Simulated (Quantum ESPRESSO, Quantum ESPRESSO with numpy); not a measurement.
# Carriers in InP, part 5 of 5

Aim: where do the bands of InP have their extrema, how heavy are electrons and holes, and what Seebeck coefficient follows?

Quantum ESPRESSO 7.5; DFT PBEsol, scalar-relativistic, plane waves, GBRV ultrasoft pseudopotentials.

So far, gap on the ground-state mesh (eV): step 2 (a first look on a coarse mesh) 0.566; step 3 (relaxation) 0.597. The relaxed cell has a = 5.859 Å (conventional setting).

## (7) Curvature at the band edges

Central differences along 13 directions give the curvature at each extremum. Two step lengths are used, which the caption names.

The input, bands.in:

```
&CONTROL
  verbosity = 'high'
  calculation = 'bands'
  prefix      = 'x'
  outdir      = './tmp'
  pseudo_dir  = './pseudo'
/
&SYSTEM
  nbnd = 17
  ibrav       = 0
  nat         = 2
  ntyp        = 2
  ecutwfc     = 40.0
  ecutrho     = 240.0
  occupations = 'fixed'
/
&ELECTRONS
  diago_full_acc = .true.
  diago_thr_init = 1.0d-9
  conv_thr         = 1.0d-12
  mixing_beta      = 0.7
  electron_maxstep = 100
/
ATOMIC_SPECIES
 In    114.8180  In.upf
 P      30.9738  P.upf
CELL_PARAMETERS angstrom
     0.000000000    2.929453545    2.929453545
     2.929453545    0.000000000    2.929453545
     2.929453545    2.929453545    0.000000000
ATOMIC_POSITIONS crystal
 In     0.000000000   0.000000000   0.000000000
 P      0.250000000   0.250000000   0.250000000
K_POINTS crystal
 159
   0.000000000  0.000000000  0.000000000 1
   0.000000000  0.003729896  0.003729896 1
   0.003729896  0.000000000  0.003729896 1
   0.003729896  0.003729896  0.000000000 1
   0.002637435  0.002637435  0.005274870 1
  -0.002637435  0.002637435  0.000000000 1
   0.002637435  0.005274870  0.002637435 1
  -0.002637435  0.000000000  0.002637435 1
      [... 151 more points cut here ...]
```

Started as:

```
$ OMP_NUM_THREADS=1 mpirun -n 4 pw.x -nk 4 -in bands.in > bands.out
```

The program printed:

```text
[banner, memory and clock lines left out]
Program PWSCF v.7.5

     Atomic positions and unit cell read from directory:
     ./tmp/x.save/

     Message from routine setup:
     using ibrav=0 with symmetry is DISCOURAGED, use correct ibrav instead

     G-vector sticks info

     bravais-lattice index     =            0
     lattice parameter (alat)  =       7.8289  a.u.
     unit-cell volume          =     339.3020 (a.u.)^3
     number of atoms/cell      =            2
     number of atomic types    =            2
     number of electrons       =        18.00
     number of Kohn-Sham states=           17
     kinetic-energy cutoff     =      40.0000  Ry
     charge density cutoff     =     240.0000  Ry
     Exchange-correlation= SLA  PW   PSX  PSC
                           (   1   4  10   8   0   0   0)

     celldm(1)=   7.828895  celldm(2)=   0.000000  celldm(3)=   0.000000
     celldm(4)=   0.000000  celldm(5)=   0.000000  celldm(6)=   0.000000

     crystal axes: (cart. coord. in units of alat)
               a(1) = (   0.000000   0.707107   0.707107 )
               a(2) = (   0.707107   0.000000   0.707107 )
               a(3) = (   0.707107   0.707107   0.000000 )

     reciprocal axes: (cart. coord. in units 2 pi/alat)
               b(1) = ( -0.707107  0.707107  0.707107 )
               b(2) = (  0.707107 -0.707107  0.707107 )
               b(3) = (  0.707107  0.707107 -0.707107 )

     PseudoPot. # 1 for In read from file:
     ./pseudo/In.upf
     Pseudo is Ultrasoft + core correction, Zval = 13.0
     Using radial grid of  889 points,  6 beta functions with:
                l(1) =   0
                l(2) =   0
                l(3) =   1
                l(4) =   1
                l(5) =   2
                l(6) =   2
     Q(r) pseudized with  6 coefficients,  rinner =    1.400   1.400   1.400
                                                       1.400   1.400

     PseudoPot. # 2 for P  read from file:
     ./pseudo/P.upf
     Pseudo is Ultrasoft + core correction, Zval =  5.0
     Using radial grid of  903 points,  6 beta functions with:
                l(1) =   0
                l(2) =   0
                l(3) =   1
                l(4) =   1
                l(5) =   2
                l(6) =   2
     Q(r) pseudized with  8 coefficients,  rinner =    1.300   1.300   1.300
                                                       1.300   1.300

     atomic species   valence    mass     pseudopotential
     In               13.00   114.81800     In( 1.00)
     P                 5.00    30.97380     P ( 1.00)

     24 Sym. Ops. (no inversion) found

   Cartesian axes

     site n.     atom                  positions (alat units)
         1        In     tau(   1) = (   0.0000000   0.0000000   0.0000000  )
         2        P      tau(   2) = (   0.3535534   0.3535534   0.3535534  )

   Crystallographic axes

     site n.     atom                  positions (cryst. coord.)
         1        In     tau(   1) = (  0.0000000  0.0000000  0.0000000  )
         2        P      tau(   2) = (  0.2500000  0.2500000  0.2500000  )

     number of k points=   159
                       cart. coord. in units 2pi/alat
        k(    1) = (   0.0000000   0.0000000   0.0000000), wk =   0.0125786
        k(    2) = (   0.0052749  -0.0000000   0.0000000), wk =   0.0125786
        k(    3) = (  -0.0000000   0.0052749   0.0000000), wk =   0.0125786
        k(    4) = (  -0.0000000  -0.0000000   0.0052749), wk =   0.0125786
        k(    5) = (   0.0037299   0.0037299  -0.0000000), wk =   0.0125786
        k(    6) = (   0.0037299  -0.0037299  -0.0000000), wk =   0.0125786
        [...]

                       cryst. coord.
        k(    1) = (   0.0000000   0.0000000   0.0000000), wk =   0.0125786
        k(    2) = (  -0.0000000   0.0037299   0.0037299), wk =   0.0125786
        k(    3) = (   0.0037299  -0.0000000   0.0037299), wk =   0.0125786
        k(    4) = (   0.0037299   0.0037299  -0.0000000), wk =   0.0125786
        k(    5) = (   0.0026374   0.0026374   0.0052749), wk =   0.0125786
        k(    6) = (  -0.0026374   0.0026374  -0.0000000), wk =   0.0125786
        [...]

     Dense  grid:    21331 G-vectors     FFT dimensions: (  40,  40,  40)

     Smooth grid:    11575 G-vectors     FFT dimensions: (  32,  32,  32)

     Dynamical RAM for                 wfc:       0.38 MB

     Dynamical RAM for     wfc (w. buffer):       0.38 MB

     Dynamical RAM for           str. fact:       0.65 MB

     Dynamical RAM for           local pot:       0.00 MB

     Dynamical RAM for          nlocal pot:       0.80 MB

     Dynamical RAM for                qrad:       2.49 MB

     Dynamical RAM for          rho,v,vnew:       2.44 MB

     Dynamical RAM for           G-vectors:       1.31 MB

     Dynamical RAM for          h,s,v(r/c):       0.05 MB

     Dynamical RAM for          <psi|beta>:       0.01 MB

     Dynamical RAM for                 psi:       0.75 MB

     Dynamical RAM for                hpsi:       0.75 MB

     Dynamical RAM for                spsi:       0.75 MB

     Dynamical RAM for      wfcinit/wfcrot:       0.76 MB

     Dynamical RAM for           addusdens:      15.46 MB

     The potential is recalculated from file :
     ./tmp/x.save/charge-density

     Starting wfcs are   13 randomized atomic wfcs +    4 random wfcs

     Band Structure Calculation
     Davidson diagonalization with overlap

     Computing kpt #:     1  of    40 on this pool

     Computing kpt #:     2  of    40 on this pool

     Computing kpt #:     3  of    40 on this pool

     Computing kpt #:     4  of    40 on this pool

     Computing kpt #:     5  of    40 on this pool

     Computing kpt #:     6  of    40 on this pool

     Computing kpt #:     7  of    40 on this pool

     Computing kpt #:     8  of    40 on this pool

     Computing kpt #:     9  of    40 on this pool

     Computing kpt #:    10  of    40 on this pool

     Computing kpt #:    11  of    40 on this pool

     Computing kpt #:    12  of    40 on this pool

     Computing kpt #:    13  of    40 on this pool

     Computing kpt #:    14  of    40 on this pool

     Computing kpt #:    15  of    40 on this pool

     Computing kpt #:    16  of    40 on this pool

[...]
Computing kpt #:    33  of    40 on this pool

     Computing kpt #:    34  of    40 on this pool

     Computing kpt #:    35  of    40 on this pool
     c_bands:  1 eigenvalues not converged

     Computing kpt #:    36  of    40 on this pool
     c_bands:  1 eigenvalues not converged

     Computing kpt #:    37  of    40 on this pool

     Computing kpt #:    38  of    40 on this pool

     Computing kpt #:    39  of    40 on this pool

     Computing kpt #:    40  of    40 on this pool

     ethr =  1.00E-09,  avg # of iterations = 62.2

     End of band structure calculation

          k = 0.0000 0.0000 0.0000 (  1459 PWs)   bands (ev):

    -7.2615  -7.2615  -7.2615  -7.1069  -7.1069  -4.6644   6.9029   6.9029
     6.9029   7.5001  10.9016  10.9016  10.9016  15.2423  16.3008  16.3008
    17.9319

          k = 0.0053-0.0000 0.0000 (  1459 PWs)   bands (ev):

    -7.2616  -7.2615  -7.2615  -7.1069  -7.1069  -4.6642   6.8978   6.9024
     6.9024   7.5052  10.9008  10.9023  10.9023  15.2436  16.2976  16.3010
    17.9324

          k =-0.0000 0.0053 0.0000 (  1459 PWs)   bands (ev):

    -7.2616  -7.2615  -7.2615  -7.1069  -7.1069  -4.6642   6.8978   6.9024
     6.9024   7.5052  10.9008  10.9023  10.9023  15.2436  16.2976  16.3010
    17.9324

          k =-0.0000-0.0000 0.0053 (  1459 PWs)   bands (ev):

    -7.2616  -7.2615  -7.2615  -7.1069  -7.1069  -4.6642   6.8978   6.9024
     6.9024   7.5052  10.9008  10.9023  10.9023  15.2436  16.2976  16.3010
    17.9324

     [... levels at further points cut ...]
          k = 0.0114-0.0114-0.0114 (  1459 PWs)   bands (ev):

    -7.2619  -7.2614  -7.2614  -7.1069  -7.1069  -4.6613   6.8291   6.8993
     6.8993   7.5645  10.9012  10.9070  10.9070  15.2600  16.2794  16.2794
    17.9135

     XML data file, pseudopotentials, collected wavefunctions
```

It took 11 s on 4 MPI ranks of Intel Xeon Platinum 8488C (Sapphire Rapids), shared host; peak memory 0.08 GiB; 45 s of CPU time.

This step gave:

```yaml
gap: 0.5971 eV
least_direct_gap_at_the_extrema: 0.5971 eV
```

Principal masses from central differences at 0.008 and 0.03 1/Å; none where several bands meet, where no mass tensor could be fitted or where the gap at the point is too small for a parabola; 0.04 and 0.08 1/Å away from Γ, extrapolated to zero step, since the plane-wave count jumps with k. Band extrema:

```csv
band,point,k1,k2,k3,valleys in the zone,degeneracy,E - E_VBM (eV),direct gap there (eV),m1 (m_e),m2 (m_e),m3 (m_e),DOS mass of one valley (m_e),conductivity mass (m_e),non-parabolicity (1/eV)
conduction,Γ,0,0,0,1,1,0.5971,0.5971,0.0476,0.0476,0.0476,0.0476,0.0476,1.7
conduction,L,0,0,-0.5,4,1,1.391,2.385,0.136,0.136,2.15,0.342,0.198,-
valence,Γ,0,0,0,1,3,0,0.5971,-,-,-,-,-,-
```

Cartesian directions of the cell. Directional masses, by row:

```csv
band,point,branch from the edge,offset from the edge (eV),m along 100 (m_e),m along 010 (m_e),m along 001 (m_e),m along 110 (m_e),m along 101 (m_e),m along 011 (m_e),m along 111 (m_e)
conduction,Γ,1,0,0.0476,0.0476,0.0476,0.0476,0.0476,0.0476,0.0476
conduction,L,1,0,0.198,0.198,0.198,0.362,0.136,0.136,0.152
valence,Γ,1,0,0.422,0.422,0.422,2.53,2.53,2.53,0.951
valence,Γ,2,0,0.422,0.422,0.422,0.422,0.422,0.422,0.951
valence,Γ,3,0,0.0474,0.0474,0.0474,0.0434,0.0434,0.0434,0.0422
```

Band alignment, in eV, zero at the valence-band maximum:

```csv
,energy (eV)
conduction Γ,0.60
conduction L,1.39
valence Γ,0.00
valence Γ,0.00
valence Γ,0.00
```

The refined gap is 0.597 eV, within a few meV of the value on the ground-state mesh. The valence top is threefold here, which spin–orbit coupling would split.

## (8) Boltzmann transport at constant relaxation time

The bands are interpolated by star functions and summed on a fine mesh. With rigid bands and one relaxation time τ, the Seebeck coefficient is free of τ and the conductivities scale with it.

This step: DFT PBEsol, scalar-relativistic, plane waves, GBRV ultrasoft pseudopotentials (Quantum ESPRESSO with numpy post-processing).

Numbers from this step:

```
hole density-of-states mass at 300 K     : 1.32 m_e, all valleys
electron density-of-states mass at 300 K : 0.0639 m_e, all valleys; rough where light
gap used                                 : 0.5971 eV
```

Rigid bands, constant relaxation time; rows that the mesh does not resolve are left out; x, y and z agree. Transport, by row, the first 40 of 42 rows:

```csv
T (K),"doping (cm^-3, + holes)",mu - E_VBM (eV),S x (uV/K),sigma/tau x (1/(Ω m s)),kappa_e/tau x (W/(m K s)),S² sigma/tau x (W/(m K² s)),"R_H, B along z (cm³/C)",Lorenz number (1e-8 V²/K²),conductivity mass (m_e),minority/majority carriers,mean S with tau ~ 1/DOS (uV/K)
300,-1.00e21,1.654,-37,1.00e20,7.46e14,1.37e11,-0.00494,2.48,0.281,6.30e-30,6.1
300,-3.00e20,1.469,-51,3.38e19,2.60e14,8.79e10,-0.0176,2.56,0.25,2.70e-26,16.5
300,-1.00e20,1.269,-16.7,1.43e19,1.06e14,3.96e9,-0.0592,2.48,0.197,1.80e-22,11.9
300,-3.00e19,0.9967,-26.4,6.82e18,4.98e13,4.76e9,-0.208,2.44,0.124,2.30e-17,-2.4
300,1.00e17,0.1535,752.6,5.93e15,3.41e10,3.36e9,78,1.92,0.475,1.40e-7,688.2
300,1.00e18,0.0938,554.3,5.93e16,3.41e11,1.82e10,7.79,1.92,0.475,1.40e-9,490.5
300,3.00e18,0.0649,460.1,1.78e17,1.02e12,3.77e10,2.59,1.92,0.474,1.60e-10,396.8
300,1.00e19,0.0323,357.6,5.98e17,3.42e12,7.65e10,0.766,1.91,0.471,1.30e-11,296.7
300,3.00e19,-2.00e-4,266.3,1.82e18,1.03e13,1.29e11,0.247,1.88,0.464,1.20e-12,212.1
300,1.00e20,-0.0445,170.3,6.28e18,3.52e13,1.82e11,0.0687,1.87,0.449,6.80e-14,134.3
300,3.00e20,-0.1076,91,1.91e19,1.18e14,1.58e11,0.0209,2.06,0.443,2.00e-15,67.3
300,1.00e21,-0.2428,42.2,5.77e19,4.12e14,1.02e11,0.00575,2.38,0.489,3.10e-18,22.7
600,-1.00e21,1.637,-72.3,9.78e19,1.43e15,5.10e11,-0.00495,2.44,0.288,2.10e-15,1.8
600,-3.00e20,1.446,-89.9,3.35e19,5.87e14,2.71e11,-0.0177,2.92,0.252,2.80e-13,46.7
600,-1.00e20,1.249,-47.7,1.42e19,2.57e14,3.24e10,-0.0602,3.01,0.198,3.80e-11,21.7
600,-3.00e19,0.9846,-51.8,6.65e18,9.37e13,1.78e10,-0.211,2.35,0.127,2.10e-8,-4
600,-1.00e19,0.8068,-88.8,2.93e18,3.78e13,2.31e10,-0.637,2.15,0.0962,2.00e-6,-41.6
600,-1.00e18,0.5988,-237.5,3.62e17,4.13e12,2.04e10,-6.36,1.9,0.0778,0.0011,-192.6
600,-1.00e17,0.4742,-393.7,4.25e16,1.38e12,6.60e9,-54.6,5.4,-,0.11,-373.2
600,1.00e17,0.3599,243.7,1.16e16,3.56e12,6.90e8,-62.1,51.1,-,0.11,-538
600,1.00e18,0.2468,623.1,6.20e16,1.29e12,2.41e10,6.19,3.47,0.455,0.0014,38.6
600,3.00e18,0.1898,539.5,1.84e17,2.14e12,5.37e10,2.19,1.93,0.459,1.60e-4,398.5
600,1.00e19,0.1266,437.2,6.14e17,6.48e12,1.17e11,0.661,1.76,0.459,1.40e-5,381.7
600,3.00e19,0.067,343.4,1.85e18,1.94e13,2.18e11,0.219,1.75,0.458,1.50e-6,297.4
600,1.00e20,-0.0047,242.1,6.16e18,6.63e13,3.61e11,0.0641,1.79,0.457,1.10e-7,200.9
600,3.00e20,-0.0878,155.3,1.83e19,2.12e14,4.42e11,0.0205,1.93,0.462,7.30e-9,118.6
600,1.00e21,-0.2333,82.8,5.70e19,7.56e14,3.91e11,0.00563,2.21,0.495,1.30e-10,50.5
900,-3.00e20,1.409,-123.1,3.30e19,9.42e14,5.00e11,-0.0181,3.17,0.256,9.90e-9,52.8
900,-1.00e20,1.21,-88.5,1.41e19,4.56e14,1.10e11,-0.0617,3.59,0.2,3.80e-7,24.6
900,-3.00e19,0.9613,-84.3,6.32e18,1.46e14,4.49e10,-0.217,2.57,0.134,3.20e-5,-15.9
900,-1.00e19,0.7794,-129.7,2.71e18,5.31e13,4.55e10,-0.654,2.18,0.104,9.90e-4,-68.4
900,-3.00e18,0.6383,-203.2,9.45e17,2.08e13,3.90e10,-2.12,2.44,0.0913,0.02,-150.9
900,-1.00e18,0.5494,-248.6,3.93e17,1.90e13,2.43e10,-5.14,5.36,-,0.16,-226.4
900,-1.00e17,0.4834,-201.1,2.05e17,2.88e13,8.29e9,-8.76,15.6,-,0.82,-289.3
900,1.00e17,0.4674,-160,1.80e17,3.22e13,4.61e9,-9.28,19.9,-,0.82,-304.7
900,1.00e18,0.4062,134.5,1.42e17,4.04e13,2.56e9,-6.03,31.7,-,0.17,-358.8
900,3.00e18,0.3335,446,2.12e17,2.92e13,4.22e10,0.21,15.3,0.409,0.027,-371.8
900,1.00e19,0.2413,471.2,6.09e17,1.87e13,1.35e11,0.552,3.41,0.464,0.0026,-70
900,3.00e19,0.1541,390.7,1.80e18,3.18e13,2.75e11,0.203,1.96,0.47,2.80e-4,246.6
900,1.00e20,0.0531,290.4,5.97e18,9.81e13,5.03e11,0.0609,1.83,0.472,2.30e-5,235.7
```

Mean of the diagonal. Table of Seebeck coefficient by p-type doping:

```csv
p-type doping (cm^-3),300 K (μV/K),600 K (μV/K),900 K (μV/K)
1.0e17,753,244,-160
1.0e18,554,623,134
3.0e18,460,540,446
1.0e19,358,437,471
3.0e19,266,343,391
1.0e20,170,242,290
3.0e20,91,155,201
1.0e21,42.2,82.8,118
```

The density of states by energy, zero at the valence-band maximum; read off at these points:

```csv
energy (eV),density of states (states/eV/cell)
-1.50,1.60
-1.44,1.63
-1.40,1.52
-1.34,1.70
-1.30,1.61
-1.20,1.56
-1.10,1.43
-1.00,1.52
-0.90,1.12
-0.80,0.907
-0.70,0.783
-0.60,0.675
-0.50,0.572
-0.40,0.446
-0.30,0.404
-0.20,0.286
-0.10,0.193
0.00,0.016
0.10,0
0.20,0
0.30,0
0.40,0
0.50,0
0.60,0
0.70,0.002
0.80,0.002
0.90,0
1.00,0.008
1.10,0.011
1.20,0.0220
1.30,0.02
1.40,0.0450
1.50,0.128
1.60,0.21
1.70,0.410
1.80,0.578
1.90,0.601
2.00,0.829
```

The hot, lightly doped rows show conduction by both carriers. Its onset is set by the gap, which a semilocal level does not get right.

Settings: bands on 18×18×18 points, 1247 star functions (5 a point), sums on 108×108×108; no shift of the gap.

The thermal density-of-states mass of electrons, 0.064 mₑ, differs from 0.048 mₑ from the curvature and the valley count: the sum on the mesh is rough for so light a band.

## (9) Outcome

| Quantity | Value |
| --- | --- |
| gap | 0.597 eV, direct |
| valence-band maximum | Γ |
| conduction-band minimum | Γ |
| electron masses (mₑ) | 0.0476, 0.0476, 0.0476 |
| hole masses along [100], from the top branch down (mₑ) | 0.422, 0.422, 0.0474 |
| hole masses along [111], from the top branch down (mₑ) | 0.951, 0.951, 0.0422 |
| Seebeck coefficient at 300 K, p-type 1e19 cm⁻³ (x, y, z) | 358, 358, 358 µV/K |

In words: InP has a direct gap of 0.60 eV at this level, from Γ to Γ, with conductivity masses of 0.048 mₑ (from the curvature) for electrons and 0.47 mₑ (thermal average) for holes. The conduction valley is nearly isotropic. It turns non-parabolic quickly (1.7 per eV), so the mass rises with filling. The valence top is 3-fold degenerate, so holes have several branches whose masses depend on direction. Spin–orbit coupling, left out here, would split a branch off, which lowers the hole density of states and the p-type Seebeck coefficient. At 1e20 cm⁻³ and 300 K the power factor over τ is larger for holes, by a factor of 46; equal relaxation times are assumed, which favours heavy bands. At low doping and high temperature, carriers excited across this gap cut the Seebeck coefficient and raise the Lorenz number. In a two-band k·p picture mₑ/m* = 1 + E_P/E_g, which gives a Kane energy of 12 eV: the mass scales with the gap, so a level that opens the gap makes the electrons heavier. Between 1e17 and 1e18 cm⁻³ the Seebeck coefficient of holes falls by 198 µV/K, the (k/e) ln 10 = 198 µV/K a decade of a non-degenerate gas. The Lorenz number goes from 1.92 there (1.86 for one parabolic band at constant τ) to 2.38 at 1e21 cm⁻³, near the degenerate limit of 2.44, in 1e-8 V²/K². Semilocal functionals usually give gaps that are too small, and light masses that are too light along with them. Spin–orbit coupling is left out, which can shift and split bands of the heavier elements.

[Launcher and loader lines and one remark on files are left out of these logs.]

[Logs are printed without paths, hosts, clocks, repeated set-up lines and the standing remarks that a program may print on its own settings, such as how far it seeks lower states.]

[Hosts, paths, dates, database ids (printed as entryN), source tags and the programs' standing remarks are cut or masked in the printed files.]
